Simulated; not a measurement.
# 1T-HgI2 monolayer in a perpendicular field

Aim: how the 1T-HgI2 monolayer screens a field along its normal, and what the field does to its bands. A positive field points along +c.

Method: plane-wave DFT, PBE-D3(BJ), built-in PAW.

### Step 1. The starting structure

The cell holds 3 atoms: 2 I and 1 Hg. Its edges and angles: a = 3.708 Å, b = 3.708 Å, c = 37.371 Å, α = 90.0°, β = 90.0°, γ = 120.0°. Vacuum lies along c.

### Step 2. Relaxing the slab

The starting cell is a guess, so the in-plane lattice and the atoms are relaxed first, with the slab cut off from its images along the normal.

input.yaml

```yaml
crystal:
  lattice:
    - [3.707964, 0.0, 0.0]
    - [-1.853982, 3.2111910203, 0.0]
    - [0.0, 0.0, 37.3710547087]
  atoms:
    - { symbol: I, position: [0.6666666667, 0.3333333333, 0.4575733849] }
    - { symbol: Hg, position: [0.0, 0.0, 0.5] }
    - { symbol: I, position: [0.3333333333, 0.6666666667, 0.5424266151] }
  periodic: [true, true, false]
kpoints:
  mp_grid: { grid: [12, 12, 1] }
hamiltonian:
  xc: pbe
  dispersion: d3bj
scf:
  occupations: { method: fermi_dirac, width: 0.05 }
  convergence: { dr2_threshold: 1.0e-09 }
relax:
  f_tol: 0.004
  max_steps: 90
  cell: {}
output:
  write_potential: true
  write_density: true
  volumetric_format: npy
```

On the command line:

```
> dft run input.yaml --threads 2 --pin off --max-ram 3072MiB --backend cpu --events-out ev --progress --plain --runs-dir out
```

Numbers of over 12 decimals in the logs are rounded to 6 here.

The program printed:

```text
Warning: relax.cell: scf.convergence.dr2_threshold = 1e-9 eV is looser than the 1.72933904621e-10 eV advised for a relaxation that steers and ends on the stress (1e-10 eV for each atom of the cell: 3, times the square of relax.cell.stress_2d_tol = 0.05 N/m over 13.2 Å (the atoms' height at the walk's start and 5 Å past either face), 3.796e-2 GPa, over a crystal's default 0.05). What an SCF threshold leaves in a stress goes as its square root, and in the free energy as the threshold itself, and one threshold admits the most on a small cell: [figures from the program's tests cut] Set scf.convergence.dr2_threshold to 1.72933904621e-10 eV or tighter. [rest of the remark cut]
Engine: dft, x86_64-unknown-linux-gnu
Pseudopotentials: kind: paw
Pseudopotential: I, paw, valence charge 17, recommended cutoff 420 eV (normal), I.paw
Pseudopotential: Hg, paw, valence charge 20, recommended cutoff 420 eV (normal), Hg.paw
Functional definition: PBE
  parameter kappa = 0.804
  parameter beta = 0.066725
  exchange = pbe_x(kappa = kappa, mu = beta*pi^2/3)
  correlation = pbe_c(beta = beta)
Crystal: 3 atoms, lattice volume = 444.976 Å³
Basis set: ecut = 420 eV, 8741 PW (Γ), exchange–correlation on 50×50×500 points (8 copies of the dense FFT grid, shifted against one another)
Bands: 33, of which v1, the nominal top of the filled ones, is band 27 counted from 1 (26 counted from 0)
Symmetry: 12 space group operations
Space group: P-3m1 (ITA 164), of the structure as read, at distance tolerance 7.6e-5 Å
k-points: 19 of 144
Non-local potential: I, projectors of the file, l = 0: 2, l = 1: 2, l = 2: 2, l = 3: 2
Non-local potential: Hg, projectors of the file, l = 0: 3, l = 1: 2, l = 2: 2, l = 3: 1
PAW form: soft (Blöchl's): semilocal exchange-correlation on the pseudo side does not see the compensation charge
PAW one-centre angular grid: I, 590 points (default); XC on 64 Gauss nodes
PAW one-centre angular grid: Hg, 590 points (default); XC on 64 Gauss nodes
Initial density: superposition of atomic densities (neutral atoms: chi_scale 0, normalization atom), corrected by the library's trained network
Initial wavefunctions: pseudopotential atomic-orbital guess
Functional: x = pbe(κ = 0.804, μ = 0.219515), c = pbe(β = 0.066725)
SCF iter   1: F=—  HF=-28838.127201 eV  |F-HF|=—  |Δ(HF+E_count)|=         —  Δρ=6.72e-4  dr2=1.94e-3  ethr=1.77e-3  ⟨swp⟩=20.9  Hψ=5436  notcnv=0  defer=11
preconditioner: auto → Resta (q_TF=auto, 1.920 Å⁻¹)  ε∞=1.6  [insulator: Δε(μ)=0.993 eV  Ē_g=11.780 eV  σ=0.050 eV  W_gap=1.00  n_scr=22 (ndim 8)  ℏωp=9.0 eV  f_vac=0.805  D(μ)=0.00/eV (n_scr^D=0)  ε∞_Penn≈1.6  vacuum switching on, ρ_ref=1.0e-2 e/Å³]
SCF iter   2: F=—  HF=-28838.132047 eV  |F-HF|=—  |Δ(HF+E_count)|=   4.85e-3  Δρ=3.93e-4  dr2=4.86e-4  ethr=3.59e-6  ⟨swp⟩=4.5  Hψ=2122  notcnv=0  defer=25
SCF iter   3: F=—  HF=-28838.132865 eV  |F-HF|=—  |Δ(HF+E_count)|=   8.17e-4  Δρ=1.38e-4  dr2=7.29e-5  ethr=9.00e-7  ⟨swp⟩=3.7  Hψ=1447  notcnv=0  defer=25
SCF iter   4: F=—  HF=-28838.132884 eV  |F-HF|=—  |Δ(HF+E_count)|=   1.98e-5  Δρ=4.36e-5  dr2=8.90e-6  ethr=1.35e-7  ⟨swp⟩=3.6  Hψ=1412  notcnv=0  defer=25
SCF iter   5: F=—  HF=-28838.132899 eV  |F-HF|=—  |Δ(HF+E_count)|=   1.43e-5  Δρ=2.06e-5  dr2=6.25e-6  ethr=1.65e-8  ⟨swp⟩=3.4  Hψ=1327  notcnv=0  defer=25
SCF iter   6: F=—  HF=-28838.132888 eV  |F-HF|=—  |Δ(HF+E_count)|=   1.04e-5  Δρ=5.76e-6  dr2=9.24e-8  ethr=1.16e-8  ⟨swp⟩=3.8  Hψ=1279  notcnv=0  defer=25
SCF iter   7: F=—  HF=-28838.132860 eV  |F-HF|=—  |Δ(HF+E_count)|=   2.83e-5  Δρ=9.62e-7  dr2=4.55e-9  ethr=1.71e-10  ⟨swp⟩=3.4  Hψ=1395  notcnv=0  defer=26
SCF iter   8: F=-28838.132860 eV  HF=-28838.132860 eV  |F-HF|=3.27e-9  |Δ(HF+E_count)|=   1.10e-8  Δρ=1.74e-7  dr2=1.03e-10  ethr=1.85e-12  ⟨swp⟩=13.6  Hψ=4848  notcnv=0
SCF 1 converged in 8 iterations: F = -28838.132860 eV  dr2 = 1.03e-10
  greatest PAW one-centre occupation: 1.000 electrons in one spin orbital (limit 2), on the Hg atom at site 1 (counted from 0), in its partial waves of l = 0
relax step   1: F+E_penalty+E_count = -28838.13285996 eV  Δ(F+E_penalty+E_count) = +0.000e0 eV  max|allowed force component| = 4.510e0 eV/Å  Δτ_max = 0.0000 Å  P = +21.810 N/m  Ω = 444.976 Å³  fix = [c, alpha, beta]  reactions: c +0.000 N/m  (8 SCF iters, accepted)
Crystal: 3 atoms, lattice volume = 455.783 Å³
Basis set: ecut = 420 eV, 8993 PW (Γ), exchange–correlation on 50×50×500 points (8 copies of the dense FFT grid, shifted against one another)
Initial density: handed on by an earlier stage of this run
Initial wavefunctions: those handed on with the density
iter 1 solved again at ethr=4.41e-5 eV; its pass at ethr=3.10e-3 eV (dr2=2.38e-2 eV) is discarded
SCF iter   1: F=—  HF=-28839.616232 eV  |F-HF|=—  |Δ(HF+E_count)|=         —  Δρ=3.14e-3  dr2=2.43e-2  ethr=4.41e-5  ⟨swp⟩=4.0  Hψ=5128  notcnv=0
preconditioner: auto → Resta (q_TF=auto, 1.912 Å⁻¹)  ε∞=1.6  [insulator: Δε(μ)=0.755 eV  Ē_g=11.235 eV  σ=0.050 eV  W_gap=1.00  n_scr=22 (ndim 8)  ℏωp=8.9 eV  f_vac=0.795  D(μ)=0.00/eV (n_scr^D=0)  ε∞_Penn≈1.6  vacuum switching on, ρ_ref=9.2e-3 e/Å³]
SCF iter   2: F=—  HF=-28839.611767 eV  |F-HF|=—  |Δ(HF+E_count)|=   4.47e-3  Δρ=1.51e-3  dr2=4.21e-3  ethr=4.41e-5  ⟨swp⟩=2.8  Hψ=1066  notcnv=0
SCF iter   3: F=—  HF=-28839.612058 eV  |F-HF|=—  |Δ(HF+E_count)|=   2.91e-4  Δρ=4.93e-4  dr2=1.50e-3  ethr=7.79e-6  ⟨swp⟩=3.0  Hψ=1111  notcnv=0
SCF iter   4: F=—  HF=-28839.611869 eV  |F-HF|=—  |Δ(HF+E_count)|=   1.89e-4  Δρ=1.47e-4  dr2=1.08e-4  ethr=2.78e-6  ⟨swp⟩=3.2  Hψ=1135  notcnv=0
SCF iter   5: F=—  HF=-28839.611887 eV  |F-HF|=—  |Δ(HF+E_count)|=   1.85e-5  Δρ=4.90e-5  dr2=7.27e-6  ethr=1.99e-7  ⟨swp⟩=3.1  Hψ=1063  notcnv=0
SCF iter   6: F=—  HF=-28839.611889 eV  |F-HF|=—  |Δ(HF+E_count)|=   2.22e-6  Δρ=8.52e-6  dr2=2.65e-7  ethr=1.35e-8  ⟨swp⟩=3.3  Hψ=1139  notcnv=0
SCF iter   7: F=—  HF=-28839.611846 eV  |F-HF|=—  |Δ(HF+E_count)|=   4.37e-5  Δρ=1.74e-6  dr2=1.05e-8  ethr=4.90e-10  ⟨swp⟩=3.5  Hψ=1272  notcnv=0
SCF iter   8: F=-28839.611846 eV  HF=-28839.611846 eV  |F-HF|=8.22e-10  |Δ(HF+E_count)|=   2.03e-8  Δρ=3.32e-7  dr2=4.02e-10  ethr=1.85e-12  ⟨swp⟩=13.1  Hψ=4816  notcnv=0
SCF 2 converged in 8 iterations: F = -28839.611846 eV  dr2 = 4.02e-10
relax step   2: F+E_penalty+E_count = -28839.61184572 eV  Δ(F+E_penalty+E_count) = -1.479e0 eV  max|allowed force component| = 1.827e0 eV/Å  Δτ_max = 0.1920 Å  P = +12.357 N/m  Ω = 455.783 Å³  energy of the carried Pulay correction = -4.694e-4 eV  fix = [c, alpha, beta]  reactions: c +0.000 N/m  (8 SCF iters, accepted)
Crystal: 3 atoms, lattice volume = 500.730 Å³
[...]
relax step   8: F+E_penalty+E_count = -28840.68582723 eV  Δ(F+E_penalty+E_count) = -2.365e-2 eV  max|allowed force component| = 1.433e-4 eV/Å  Δτ_max = 0.0000 Å  P = +0.479 N/m  Ω = 577.768 Å³  fix = [c, alpha, beta]  reactions: c +0.000 N/m  stress off target by 4.79e-1 N/m on what of the cell is left free  SCF on the basis re-selected at this cell (its energy is not comparable with the rows above)  (7 SCF iters)
relax step   9: F+E_penalty+E_count = -28840.69078094 eV  Δ(F+E_penalty+E_count) = -4.954e-3 eV  max|allowed force component| = 7.329e-4 eV/Å  Δτ_max = 0.0153 Å  P = +0.202 N/m  Ω = 586.971 Å³  energy of the carried Pulay correction = -2.678e-4 eV  fix = [c, alpha, beta]  reactions: c +0.000 N/m  (7 SCF iters, accepted)
relax step  10: F+E_penalty+E_count = -28840.69179094 eV  Δ(F+E_penalty+E_count) = -1.010e-3 eV  max|allowed force component| = 6.548e-3 eV/Å  Δτ_max = 0.0134 Å  P = +0.017 N/m  Ω = 594.111 Å³  energy of the carried Pulay correction = -4.787e-4 eV  fix = [c, alpha, beta]  reactions: c +0.000 N/m  (7 SCF iters, accepted)
relax step  11: F+E_penalty+E_count = -28840.69179614 eV  Δ(F+E_penalty+E_count) = -5.198e-6 eV  max|allowed force component| = 2.026e-4 eV/Å  Δτ_max = 0.0011 Å  P = +0.001 N/m  Ω = 594.271 Å³  energy of the carried Pulay correction = -4.834e-4 eV  fix = [c, alpha, beta]  reactions: c +0.000 N/m  (4 SCF iters, accepted)
iter 1 solved again at ethr=6.74e-7 eV; its pass at ethr=3.10e-3 eV (dr2=3.64e-4 eV) is discarded
SCF iter   1: F=—  HF=-28840.674872 eV  |F-HF|=—  |Δ(HF+E_count)|=         —  Δρ=2.40e-4  dr2=8.99e-6  ethr=6.74e-7  ⟨swp⟩=5.3  Hψ=6871  notcnv=0
preconditioner: auto → Resta (q_TF=auto, 1.829 Å⁻¹)  ε∞=1.6  [insulator: Δε(μ)=1.356 eV  Ē_g=10.353 eV  σ=0.050 eV  W_gap=1.00  n_scr=74 (ndim 8)  ℏωp=7.8 eV  f_vac=0.801  D(μ)=0.00/eV (n_scr^D=0)  ε∞_Penn≈1.6  vacuum switching on, ρ_ref=7.8e-3 e/Å³]
SCF iter   2: F=—  HF=-28840.686267 eV  |F-HF|=—  |Δ(HF+E_count)|=   1.14e-2  Δρ=1.20e-4  dr2=2.33e-6  ethr=1.67e-8  ⟨swp⟩=3.9  Hψ=1331  notcnv=0
SCF iter   3: F=—  HF=-28840.691396 eV  |F-HF|=—  |Δ(HF+E_count)|=   5.13e-3  Δρ=3.30e-5  dr2=6.15e-7  ethr=4.31e-9  ⟨swp⟩=3.6  Hψ=1208  notcnv=0
SCF iter   4: F=—  HF=-28840.692169 eV  |F-HF|=—  |Δ(HF+E_count)|=   7.73e-4  Δρ=6.56e-6  dr2=8.33e-8  ethr=1.14e-9  ⟨swp⟩=4.1  Hψ=1499  notcnv=0  defer=2
SCF iter   5: F=—  HF=-28840.692228 eV  |F-HF|=—  |Δ(HF+E_count)|=   5.97e-5  Δρ=1.51e-6  dr2=3.14e-9  ethr=1.54e-10  ⟨swp⟩=3.3  Hψ=1301  notcnv=0  defer=4
iter 6 met the thresholds in force, and the SCF goes on: an eigenvalue changes by 29.90 meV, over its tolerance of 1.03 meV (output.eigenvalues, Limitations)
SCF iter   6: F=-28840.692237 eV  HF=-28840.692236 eV  |F-HF|=9.28e-7  |Δ(HF+E_count)|=   7.21e-6  Δρ=3.96e-7  dr2=3.41e-10  ethr=1.85e-12  ⟨swp⟩=29.3  Hψ=5507  notcnv=0
iter 7 met the thresholds in force, and the SCF goes on: an eigenvalue changes by 9.94 meV, over its tolerance of 1.01 meV (output.eigenvalues, Limitations)
SCF iter   7: F=-28840.692237 eV  HF=-28840.692236 eV  |F-HF|=1.03e-7  |Δ(HF+E_count)|=   8.25e-7  Δρ=8.61e-8  dr2=2.38e-11  ethr=1.00e-12  ⟨swp⟩=11.8  Hψ=3996  notcnv=0
Mixer restart at iter 7: flushing history
SCF iter   8: F=-28840.692237 eV  HF=-28840.692237 eV  |F-HF|=3.64e-12  |Δ(HF+E_count)|=   1.03e-7  Δρ=2.22e-8  dr2=5.02e-12  ethr=1.00e-12  ⟨swp⟩=9.8  Hψ=3477  notcnv=0
the search or the solves at the SCF's close seem to have found levels that the self-consistency loop had missed (the run counts 1). By its estimate they hold under 1e-12 electrons; where the run keeps them, the occupations were computed again with them
SCF 12 converged in 8 iterations: F = -28840.692237 eV  dr2 = 5.02e-12
relax step  12: F+E_penalty+E_count = -28840.69223656 eV  Δ(F+E_penalty+E_count) = -4.404e-4 eV  max|allowed force component| = 1.553e-4 eV/Å  Δτ_max = 0.0000 Å  P = -0.003 N/m  Ω = 594.271 Å³  fix = [c, alpha, beta]  reactions: c -0.000 N/m  stress off target by 2.93e-3 N/m on what of the cell is left free  SCF on the basis re-selected at this cell (its energy is not comparable with the rows above)  (8 SCF iters)
basis re-selected at this cell: Δ(F+E_penalty+E_count) = -4.404e-4 eV, ΔP = -0.004 N/m vs the last step (what re-selecting the basis moved, of the pressure what is left beyond the Pulay correction that the steps carried, after the strain that the cell walked since its last selection, with what the two solves' SCF thresholds leave and, on support functions, any second-order correction that the steps lacked; it is no m [...]
WARN: The output density's exchange-correlation potential varies sharply where the density is thin. Do not read a vacuum level from v_tot or v_xc, or from such a field of the output density. On a cell that repeats whose density bears no net charge and no dipole along the vacuum's axis use v_es (v_loc + v_h of the components); under efield.dipole_correction with no amplitude use v_es + v_field, which holds any externa [...]
SCF converged after 8 iterations
an eigenvalue changed by more than its tolerance at an iteration that met the thresholds in force, so the SCF went on 2 times, its first undamped step at iteration 7: the last check found none over its tolerance
Free energy (F): -28840.692237 eV
Harris-Foulkes:  -28840.692237 eV  (|F-HF|=3.64e-12)
Internal energy: -28840.692236 eV  (E = F + TS)
E sigma→0 (E₀):  -28840.692236 eV
Entropy (-TS):   -0.000000 eV (-0.000 meV/atom)
Fermi energy:    -5.360030 eV
--- Per-component energies (eV) ---
  E_band       = -1934.580487
  E_kinetic    = 979.178070
  E_local      = -133618.226181  (includes V_loc(G=0)·N_el)
  E_nonlocal   = -108.164485
  E_hartree    = 66300.816386
  E_xc         = -474.777466
  E_vxc        = -517.060318  (∫ρ·V_xc dr)
  E_paw        = -19575.982676  (= ΣΔE_a)
  E_vpaw       = -1271.941368  (= ΣTr[D̂ρ^β])
  E_aug_tail   = 0.000927  (compensation charges beyond the density's cutoff)
  E_ewald      = 57657.209595
  E_disp       = -0.746407  (pairwise vdW)
  E_smearing   = -0.000000  (= −TS)
  E_closure    = 0.000000  (closes the sum)
  Σ components = -28840.692237   (vs F -28840.692237, Δ=0.00e0)
--- Forces (eV/Å), atoms counted from 1 ---
  atom   1  I      0.00000000    -0.00000000    -0.00015531
  atom   2  Hg     0.00000000     0.00000000     0.00000000
  atom   3  I      0.00000000     0.00000000     0.00015531
  max |Σ_I F_I| component: 4.63e-18 eV/Å
--- 2D stress c σ (N/m, compression-positive) ---
       -0.002926      -0.000000       0.000000
       -0.000000      -0.002926       0.000000
        0.000000       0.000000      -0.000000
  P = ½ c Tr σ = -0.0029 N/m
--- Band table (eV; the first three rows and the last of 19) ---
  k-point 0: bands = [... 23 lower, -6.6025, -6.6025, -6.0553, -6.0553, -4.2339, -1.7039, -0.4120, -0.3679, ... 2 higher]
  k-point 1: bands = [... 23 lower, -6.8628, -6.6686, -6.2819, -6.0777, -4.0622, -1.4219, -0.5238, -0.3551, ... 2 higher]
  k-point 2: bands = [... 23 lower, -7.1000, -6.8488, -6.7392, -6.1289, -3.8607, -1.0986, -0.4787, -0.1962, ... 2 higher]
  k-point 18: bands = [... 23 lower, -8.3792, -8.2418, -6.6981, -6.6981, -4.1651, -0.1992, -0.1992, 1.2730, ... 2 higher]
  the weakly bound empty levels are not read free of the cell's end (no_gap_told)
--- Relaxed structure (10 steps of the walk, 10 accepted, 2 SCFs on fresh bases) ---
  F+E_penalty+E_count = -28840.69223656 eV   max|allowed force component| = 1.553e-4 eV/Å   (the final SCF, on the basis selected at the relaxed cell)
  cell:  # Å, volume = 594.2712 Å³
    - [4.285084, 0, 0]
    - [-2.142542, 3.710992, 0]
    - [0, 0, 37.3710547087]
  atoms:
    - { symbol: I, position: [0.666667, 0.333333, 0.452889] }
    - { symbol: Hg, position: [0, 0, 0.500000] }
    - { symbol: I, position: [0.333333, 0.666667, 0.547111] }
```

Elapsed: 3.2 min, on 2 threads of Intel Xeon at 2.70GHz, shared host; peak memory 0.91 GiB.

The steps of the relaxation:

| step | energy less that of the first step (eV) | largest force component (eV/Å) | volume (Å³) |
| --- | --- | --- | --- |
| 1 | 0.0000 | 4.5103 | 444.98 |
| 2 | -1.4790 | 1.8273 | 455.78 |
| 3 | -2.2198 | 0.6866 | 500.73 |
| 4 | -2.4886 | 0.1920 | 547.72 |
| 5 | -2.5289 | 0.0324 | 574.83 |
| 6 | -2.5293 | 0.0079 | 577.94 |
| 7 | -2.5293 | 0.0004 | 577.77 |
| 8* | -2.5530 | 0.0001 | 577.77 |
| 9 | -2.5579 | 0.0007 | 586.97 |
| 10 | -2.5589 | 0.0065 | 594.11 |
| 11 | -2.5589 | 0.0002 | 594.27 |
| 12* | -2.5594 | 0.0002 | 594.27 |

Relaxation steps marked * repeat the geometry before them on a plane-wave basis chosen anew for their cell, so energy and pressure can jump there.

The run keeps the 12 symmetry operations that it works with, so distortions that break them were not tested.

| cell as run | before | after | change |
| --- | --- | --- | --- |
| a (Å) | 3.708 | 4.285 | +15.6 % |
| b (Å) | 3.708 | 4.285 | +15.6 % |

The atoms that moved most (Å, along periodic axes as changes of fractional coordinates times the final cell, across vacuum about the mean position):

| atom | dx | dy | dz | length |
| --- | --- | --- | --- | --- |
| I1 | 0.000 | 0.000 | -0.175 | 0.175 |
| I3 | 0.000 | 0.000 | 0.175 | 0.175 |

Final coordinates:

```xyz
3
Lattice="4.2851 0.0000 0.0000 -2.1425 3.7110 0.0000 0.0000 0.0000 37.3711" Properties=species:S:1:pos:R:3
I     2.1425    1.2370   16.9249
Hg    0.0000    0.0000   18.6855
I     0.0000    2.4740   20.4461
```

The lattice constant a goes from 3.708 to 4.285 Å.

(Part 1 of 2 ends here.)

[Logs are printed without paths, hosts, clocks, repeated set-up lines and the standing remarks that a program may print on its own settings, such as how far it seeks lower states.]

[Hosts, paths, dates, database ids (printed as entryN), source tags and the programs' standing remarks are cut or masked in the printed files.]

[Maps of the electrostatic potential energy from the program leave out the sawtooth potential of an applied field or a dipole correction, so their vacuum need not be flat; planar profiles and work functions include it.]
